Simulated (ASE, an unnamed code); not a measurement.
**Cu(111)/C(111) interface (72 atoms): cheaper and dearer calculations compared**

Aim: see how far forces, energy and pressure of Cu(111)/C(111) interface (72 atoms) move when the settings change, and what each change costs. A setting counts as converged where the r.m.s. difference of forces stays under 1 % of the r.m.s. force.

Main program and level: unnamed code; Kohn-Sham DFT, PBE, PAW (set soft_2), plane waves.

Most raw output is cut from this account.

### Step 1. The starting structure

The cell holds 72 atoms: 18 Cu and 54 C. Cell: a = 6.718 Å, b = 7.618 Å, c = 10.557 Å, α = 90.0°, β = 90.0°, γ = 100.9°. It derives from Cu and C. Fcc Cu(111), 2 repeat layers, 9 surface cells, strained -0.66 and -0.66 %; diamond-structure C(111), 3 layers, 9 cells, +0.67 and +0.67 %; outer planes 2.18 Å apart and 1.67 Å at the second interface of the periodic stack; not relaxed, displaced by a Gaussian of 0.02 Å. Regions: Cu, 18 atoms (18 Cu); C, 54 atoms (54 C).

Limits known from the start: The host structure and its lattice constant were typed by rule, without a check against the phase diagram.

### Step 2. Plane-wave single point

The first run fixes the reference, at a cutoff of 420 eV.

Contents of input.yaml:

```yaml
crystal:
  lattice:
    - [6.7181, 0.0, 0.0]
    - [-1.43961, 7.48043, 0.0]
    - [0.0, 0.0, 10.55683]
  atoms:
    - { symbol: Cu, position: [0.67432, 0.77999, 0.99993] }
    - { symbol: Cu, position: [0.44531, 0.40971, 0.19695] }
    - { symbol: Cu, position: [0.65819, 0.44474, 0.00103] }
    - { symbol: Cu, position: [0.44365, 0.07353, 0.20149] }
    - { symbol: Cu, position: [0.67106, 0.11181, 0.9971] }
    - { symbol: Cu, position: [0.44464, 0.74207, 0.2019] }
    - { symbol: Cu, position: [0.33574, 0.8885, 0.9977] }
    - { symbol: Cu, position: [0.11561, 0.51766, 0.19564] }
[... 60 atom lines left out ...]
    - { symbol: C, position: [0.90249, 0.14511, 0.64854] }
    - { symbol: C, position: [0.01444, 0.99664, 0.5973] }
    - { symbol: C, position: [0.12203, 0.18113, 0.84461] }
    - { symbol: C, position: [0.8976, 0.13881, 0.79064] }
kpoints:
  mp_grid: { grid: [2, 2, 1] }
hamiltonian:
  xc: pbe
scf:
  occupations: { method: gaussian, width: 0.025 }
output:
  forces: true
  stress: true
  populations: intrinsic
  dos:
    method: { smearing: { sigma: 0.1 } }
    de: 0.1
    projected:
      site_lists:
        C: [18, 19, 20, 21, 22, 23, 24, 25, 26, 27, 28, 29, 30, 31, 32, 33, 34, 35, 36, 37, 38, 39, 40, 41, 42, 43, 44, 45, 46, 47, 48, 49, 50, 51, 52, 53, 54, 55, 56, 57, 58, 59, 60, 61, 62, 63, 64, 65, 66, 67, 68, 69, 70, 71]
        Cu: [0, 1, 2, 3, 4, 5, 6, 7, 8, 9, 10, 11, 12, 13, 14, 15, 16, 17]
  eigenvalues: true
  write_density: true
  write_potential: true
  volumetric_format: npy
```

On the command line:

```sh
> dft run input.yaml --threads 8 --pin off --max-ram 15872MiB --backend cpu --events-out ev --progress --plain --runs-dir out
```

Run time: 14 s. Hardware: 8 threads of Intel Xeon Platinum 8488C (Sapphire Rapids), shared host; peak memory 3.5 GiB; 1.7 min of CPU time.

Numbers from this run:

| Property | Result |
| --- | --- |
| free energy | -132769.0402 eV |
| free energy per atom | -1844.0144 eV/atom |
| SCF cycles | 15 |
| pressure | 1.528 GPa |
| r.m.s. force component | 1.102 eV/Å |
| longest force | 4.38 eV/Å |
| Fermi energy | 14.57 eV |
| levels partly filled by over 2 per cent | 2 |

The r.m.s. force component of 1.1 eV/Å and the pressure of 1.5 GPa set the scale for the differences below.

### Step 3. Accuracy high

The program's preset is set to high. The cutoff stays at 420 eV, so this doesn't test the plane-wave basis.

input.yaml, as its differences from that of step 2:

```diff
@@ -16,3 +16,3 @@
   stress: true
-  populations: intrinsic
+  populations: true
   dos:
@@ -25,4 +25,2 @@
   eigenvalues: true
-  write_density: true
-  write_potential: true
-  volumetric_format: npy
+accuracy: high
```

Elapsed: 14 s, on 8 threads; peak memory 3.6 GiB; 100 s of CPU time.

Forces differ from the reference by 0.013 meV/Å r.m.s., 0.0012 % of their size, well within a tolerance of 1 %.

### Step 4. Functional LDA

LDA has no gradient correction and tends to overbind.

This step: Kohn-Sham DFT, LDA, PAW (set soft_2), plane waves (unnamed code).

input.yaml, as its differences from that of step 3:

```diff
@@ -10,3 +10,3 @@
 hamiltonian:
-  xc: pbe
+  xc: lda
 scf:
@@ -16,5 +16,5 @@
   stress: true
-  populations: true
+  populations: intrinsic
   dos:
-    method: { smearing: { sigma: 0.1 } }
+    method: { smearing: { sigma: 0.08 } }
     de: 0.1
@@ -25,2 +25 @@
   eigenvalues: true
-accuracy: high
```

The job ended after 11 s (8 threads; peak memory 3.5 GiB).

Forces differ from the reference by 43 meV/Å r.m.s., 3.9 % of their size; the pressure by -14 GPa.

### Step 5. Cutoff 250 eV

A lower cutoff means fewer plane waves; the question is what that does to the forces. It goes from 420 to 250 eV.

This step: Kohn-Sham DFT, PBE, PAW (set soft_2), plane waves (unnamed code).

input.yaml, as its differences from that of step 4:

```diff
@@ -10,3 +10,3 @@
 hamiltonian:
-  xc: lda
+  xc: pbe
 scf:
@@ -16,3 +16,3 @@
   stress: true
-  populations: intrinsic
+  populations: true
   dos:
@@ -25 +25,3 @@
   eigenvalues: true
+basis:
+  ecutwfc: "250 eV"
```

Elapsed: 5.2 s, on 8 threads; peak memory 2 GiB.

The program notes that the cutoff lies under the one recommended for these potentials.

Forces differ from the reference by 182 meV/Å r.m.s., 16 % of their size, far over a tolerance of 1 %; the energy by +926 meV/atom and the pressure by +7.5 GPa. The setting is coarser than the default on purpose.

### Step 6. Γ point alone

Dropping to Γ tests how far the cell itself samples the zone.

input.yaml, as its differences from that of step 5:

```diff
@@ -8,3 +8,3 @@
 kpoints:
-  mp_grid: { grid: [2, 2, 1] }
+  mp_grid: { grid: [1, 1, 1] }
 hamiltonian:
@@ -16,5 +16,5 @@
   stress: true
-  populations: true
+  populations: intrinsic
   dos:
-    method: { smearing: { sigma: 0.08 } }
+    method: { smearing: { sigma: 0.15 } }
     de: 0.1
@@ -25,3 +25 @@
   eigenvalues: true
-basis:
-  ecutwfc: "250 eV"
```

Wall time 2.9 s (8 threads); peak memory 0.99 GiB; 16 s of CPU time.

Forces differ from the reference by 103 meV/Å r.m.s., 9.4 % of their size, far over a tolerance of 1 %; the energy by +19 meV/atom and the pressure by -0.036 GPa. The setting is coarser than the default on purpose.

### Step 7. Cutoff 200 eV

The basis is cut, and this run measures the price in accuracy. It goes from 420 to 200 eV.

input.yaml, as its differences from that of step 6:

```diff
@@ -8,3 +8,3 @@
 kpoints:
-  mp_grid: { grid: [1, 1, 1] }
+  mp_grid: { grid: [2, 2, 1] }
 hamiltonian:
@@ -18,3 +18,3 @@
   dos:
-    method: { smearing: { sigma: 0.15 } }
+    method: { smearing: { sigma: 0.08 } }
     de: 0.1
@@ -25 +25,3 @@
   eigenvalues: true
+basis:
+  ecutwfc: "200 eV"
```

The job ended after 4.8 s (8 threads; peak memory 1.6 GiB; 34 s of CPU time).

Forces differ from the reference by 539 meV/Å r.m.s., 49 % of their size, far over a tolerance of 1 %; the energy by +4901 meV/atom and the pressure by +14 GPa. The setting is coarser than the default on purpose.

### Step 8. Dispersion D3(BJ)+ATM

Semilocal functionals miss long-range dispersion, so a term for it is added. Such a term doesn't depend on the density, so the levels stay.

This step: Kohn-Sham DFT, PBE+D3(BJ) with three-body term, PAW (set soft_2), plane waves (unnamed code).

input.yaml, as its differences from that of step 7:

```diff
@@ -11,2 +11,3 @@
   xc: pbe
+  dispersion: d3bjatm
 scf:
@@ -18,3 +19,3 @@
   dos:
-    method: { smearing: { sigma: 0.08 } }
+    method: { smearing: { sigma: 0.1 } }
     de: 0.1
@@ -25,3 +26 @@
   eigenvalues: true
-basis:
-  ecutwfc: "200 eV"
```

Wall time 12 s (8 threads); peak memory 3.6 GiB; 84 s of CPU time.

Forces differ from the reference by 6.6 meV/Å r.m.s., 0.60 % of their size; the pressure by -4.9 GPa.

### Step 9. Support functions high

With localised support functions most steps grow linearly with size, though the diagonalisation grows faster unless the density matrix is cut; this run measures error and cost at this size. The level high gives here a grid of 48×48×60 points and a radius of 3.72 Å.

This step: Kohn-Sham DFT, PBE, PAW (set soft_2), localised support functions (high) (unnamed code).

input.yaml, the sections that differ from step 8:

```yaml
hamiltonian:
  xc: pbe
scf:
  occupations: { method: gaussian, width: 0.025 }
  eigensolver: { kind: { support_functions: { accuracy: high } } }
  max_iter: 150
output:
  forces: true
  stress: true
# crystal, kpoints: as in step 8
```

Run time: 2.1 min. Hardware: 8 threads; peak memory 3.5 GiB.

The program notes that the band table was not solved further than the SCF left it and it switched symmetry off.

Keys that differ from the reference: support_functions.accuracy = "high" and scf.max_iter = 150.

Forces differ from the reference by 0.93 meV/Å r.m.s., 0.084 % of their size, well within a tolerance of 1 %; the energy by -3.9 meV/atom and the pressure by -0.049 GPa. It took 2.1 min and 20 cycles; the reference's time can't be set against it, since the two runs asked for unlike analyses.

### Step 10. Support functions low

The cell is solved in localised support functions. The level low gives here a grid of 30×36×48 points and a radius of 3.11 Å.

This step: Kohn-Sham DFT, PBE, PAW (set soft_2), localised support functions (low) (unnamed code).

input.yaml, the sections that differ from step 9:

```yaml
scf:
  occupations: { method: gaussian, width: 0.025 }
  eigensolver: { kind: { support_functions: { accuracy: low } } }
  max_iter: 150
# crystal, kpoints, hamiltonian, output: as in step 9
```

Elapsed: 41 s, on 8 threads; peak memory 1.7 GiB.

Keys that differ from the reference: support_functions.accuracy = "low" and scf.max_iter = 150.

Forces differ from the reference by 1.6 meV/Å r.m.s., 0.14 % of their size, well within a tolerance of 1 %; the energy by -3.9 meV/atom and the pressure by -0.034 GPa. It took 41 s and 14 cycles; the reference's time can't be set against it, since the two runs asked for unlike analyses.

### Step 11. Other settings

Changed here: hamiltonian.pseudopotentials.kind = "paw" and hamiltonian.pseudopotentials.source = "jth".

This step: Kohn-Sham DFT, PBE, PAW (jth set), plane waves (unnamed code).

input.yaml, the sections that differ from step 10:

```yaml
hamiltonian:
  xc: pbe
  pseudopotentials: { kind: paw, source: jth }
scf:
  occupations: { method: gaussian, width: 0.025 }
output:
  forces: true
  stress: true
  populations: true
  dos:
    method: { smearing: { sigma: 0.08 } }
    de: 0.1
    projected:
      site_lists:
        C: [18, 19, 20, 21, 22, 23, 24, 25, 26, 27, 28, 29, 30, 31, 32, 33, 34, 35, 36, 37, 38, 39, 40, 41, 42, 43, 44, 45, 46, 47, 48, 49, 50, 51, 52, 53, 54, 55, 56, 57, 58, 59, 60, 61, 62, 63, 64, 65, 66, 67, 68, 69, 70, 71]
        Cu: [0, 1, 2, 3, 4, 5, 6, 7, 8, 9, 10, 11, 12, 13, 14, 15, 16, 17]
  eigenvalues: true
# crystal, kpoints: as in step 10
```

The job ended after 57 s (8 threads; peak memory 12 GiB; 7 min of CPU time).

The program notes that it cut back its work space to fit the memory limit. Further notices: radial quadrature taken.

Forces differ from the reference by 5.3 meV/Å r.m.s., 0.48 % of their size; the pressure by -0.34 GPa. It took 57 s and 16 cycles; the reference's time can't be set against it, since the two runs asked for unlike analyses.

### Step 12. What each setting buys

Differences are against the plane-wave reference (Kohn-Sham DFT, PBE, PAW (set soft_2), plane waves), whose r.m.s. force component is 1.10 eV/Å. Energies are set beside the reference only for runs with its functional, potentials and electron count. The program adds a Pulay correction for the finite basis to its stress, so pressure follows the cutoff otherwise than in a code without one. Times are for 8 threads of Intel Xeon Platinum 8488C (Sapphire Rapids), shared host. The reference's time includes the DOS and grids, which some other runs skip.

```csv
run,"Δ force, r.m.s. (meV/Å)",share of r.m.s. force (%),Δ energy (meV/atom),Δ pressure (GPa),cycles,time,host memory (GiB)
reference,-,-,-,-,15,14 s,3.5
accuracy high,0.013,0.0012,0,-1.0e-4,18,14 s,3.6
functional LDA,42.9,3.89,-,-14.3,15,11 s,3.5
cutoff 250 eV,182,16.5,926,7.53,11,5.2 s,2.0
Γ point alone,103,9.37,19.4,-0.0356,13,2.9 s,0.99
cutoff 200 eV,539,48.9,4901,13.9,11,4.8 s,1.6
dispersion D3(BJ)+ATM,6.60,0.599,-,-4.93,15,12 s,3.6
support functions high,0.927,0.0841,-3.88,-0.0494,20,2.1 min,3.5
support functions low,1.56,0.142,-3.93,-0.0335,14,41 s,1.7
hamiltonian.pseudopotentials.kind = "paw" and hamiltonian.pseudopotentials.source = "jth",5.31,0.482,-,-0.341,16,57 s,12
```

### Step 13. What the reference run shows

With the settings judged, the reference run is read for its physics.

Length of the force by element:

```csv
element,coordination,atoms,mean length of the force (eV/Å),spread,least,most
C,all,54,1.97,0.743,0.638,4.38
Cu,all,18,1.07,0.354,0.545,1.60
```

Intrinsic-atomic-orbital charges by element:

```csv
element,coordination,atoms,mean charge (e),spread,least,most
C,all,54,-0.104,0.162,-0.454,0.0158
Cu,all,18,0.311,0.092,0.208,0.412
```

By region:

```csv
region,atoms,mean length of the force (eV/Å),net charge (e)
Cu,18,1.07,5.6
C,54,1.97,-5.6
```

Density of states as counts of states in windows of 1 eV (from the Fermi level), total and the larger projections:

```csv
from (eV),to (eV),total,Cu d,C p,Cu s,C s
-10,-9,9.2,0.2,7.0,0.3,1.7
-9,-8,17.8,0.4,13.6,1.6,2.2
-8,-7,17.3,0.6,14.0,0.8,1.8
-7,-6,20.7,1.3,15.9,1.9,1.5
-6,-5,34.6,8.9,20.6,3.5,1.4
-5,-4,37.7,21.1,13.7,1.8,0.7
-4,-3,67.9,51.0,14.5,1.1,0.8
-3,-2,81.8,67.9,11.2,1.6,0.7
-2,-1,28.6,18.8,7.3,1.6,0.5
-1,0,12.7,4.6,6.0,0.8,0.8
0,1,12.8,2.1,6.0,1.7,1.1
1,2,3.7,0.5,0.6,1.3,0.2
2,3,2.6,0.2,0.3,0.8,0.2
3,4,12.6,0.7,3.5,3.8,1.4
4,5,8.4,0.3,2.2,2.0,1.4
```

Between -26 and -10 eV lie 86 more states.

The stored curve holds about 414 of the 558 electrons; the rest, give or take the few that broadening carries across the Fermi level, lie in deeper levels below its range.

The levels nearest the highest filled one (over half full), pooled over k-points and spins:

```csv
level less the highest filled one (eV),occupation
-0.149,2
-0.146,2
-0.140,2
-0.124,2
-0.0637,2
0,1.09
0.0041,0.907
0.116,0
0.122,0
0.161,0
0.163,0
0.179,0
```

Planar average of the electrostatic potential energy along the normal, with the Fermi level as zero, after a running mean with a triangular window 4 Å wide at its base:

```csv
height (Å),potential energy (eV)
0.0,-10.24
0.3,-9.75
0.6,-9.38
0.9,-9.14
1.2,-8.99
1.5,-8.84
1.8,-8.60
2.1,-8.21
2.3,-7.75
2.6,-7.34
2.9,-7.10
3.2,-7.12
3.5,-7.34
3.8,-7.78
4.1,-8.45
4.4,-9.25
4.7,-10.00
5.0,-10.57
5.4,-11.04
5.7,-11.22
6.0,-11.38
6.3,-11.51
6.6,-11.64
6.9,-11.74
7.2,-11.81
7.5,-11.87
7.8,-11.91
8.1,-11.96
8.4,-12.03
8.7,-12.08
8.9,-12.06
9.2,-11.93
9.5,-11.69
9.8,-11.38
10.1,-10.99
10.4,-10.50
```

Electrostatic potential energy in the cb plane at fractional x = 0.001, with atoms of Cu and C within 0.2 Å of it. With pseudopotentials it is smooth inside the atoms' cores, unlike the true potential.

Values in eV, 11 rows by 16 columns, each cell a mean:
```
-26   7  14  11  15  17   1 -24  -1 -24  -5  14  13  13  10 -21
 10  15   6  -8  10  16  10  12  14  10   4  11   6   5  12  11
 -7  12  11   5  14  16   9   0  10   0   4  12  10   9  12  -3
-38   1  15  15  17  17  -8 -40 -10 -39 -16  14  15  14   8 -32
-14  10  12   8  15  17   7  -8   7  -6   3  13  11  11  11  -9
 11  14   6  -2  13  16  10  12  15  12   6  11   5   5  12  12
-24   7  14  12  16  17   3 -16   5 -13  -2  13  13  12  11 -17
-36   2  15  14  16  17  -7 -37  -6 -36 -17  13  15  14   9 -29
  2  13   8  -3  12  16  10   7  12   5   3  11   9   9  12   5
  5  14   7  -4  11  16  11  10  14   9   3  10   6   7  12   6
-33   4  15  14  16  17  -3 -32  -5 -30 -10  14  14  14   8 -29
```
Columns run along c (10.6 Å; values clipped at the 3rd and 97th percentile), rows up along b (7.6 Å). Atoms in or near the plane, at fractional coordinates: Cu at (0.00, 0.66), Cu at (0.00, 0.33), Cu at (0.00, 0.00), C at (0.45, 0.33), C at (0.60, 0.33), C at (0.45, 0.66), C at (0.60, 0.66), C at (0.45, 0.00), C at (0.60, 0.00).

(Continued in part 2 of 2.)

[Logs are printed without paths, hosts, clocks, repeated set-up lines and the standing remarks that a program may print on its own settings, such as how far it seeks lower states.]

[Hosts, paths, dates, database ids (printed as entryN), source tags and the programs' standing remarks are cut or masked in the printed files.]
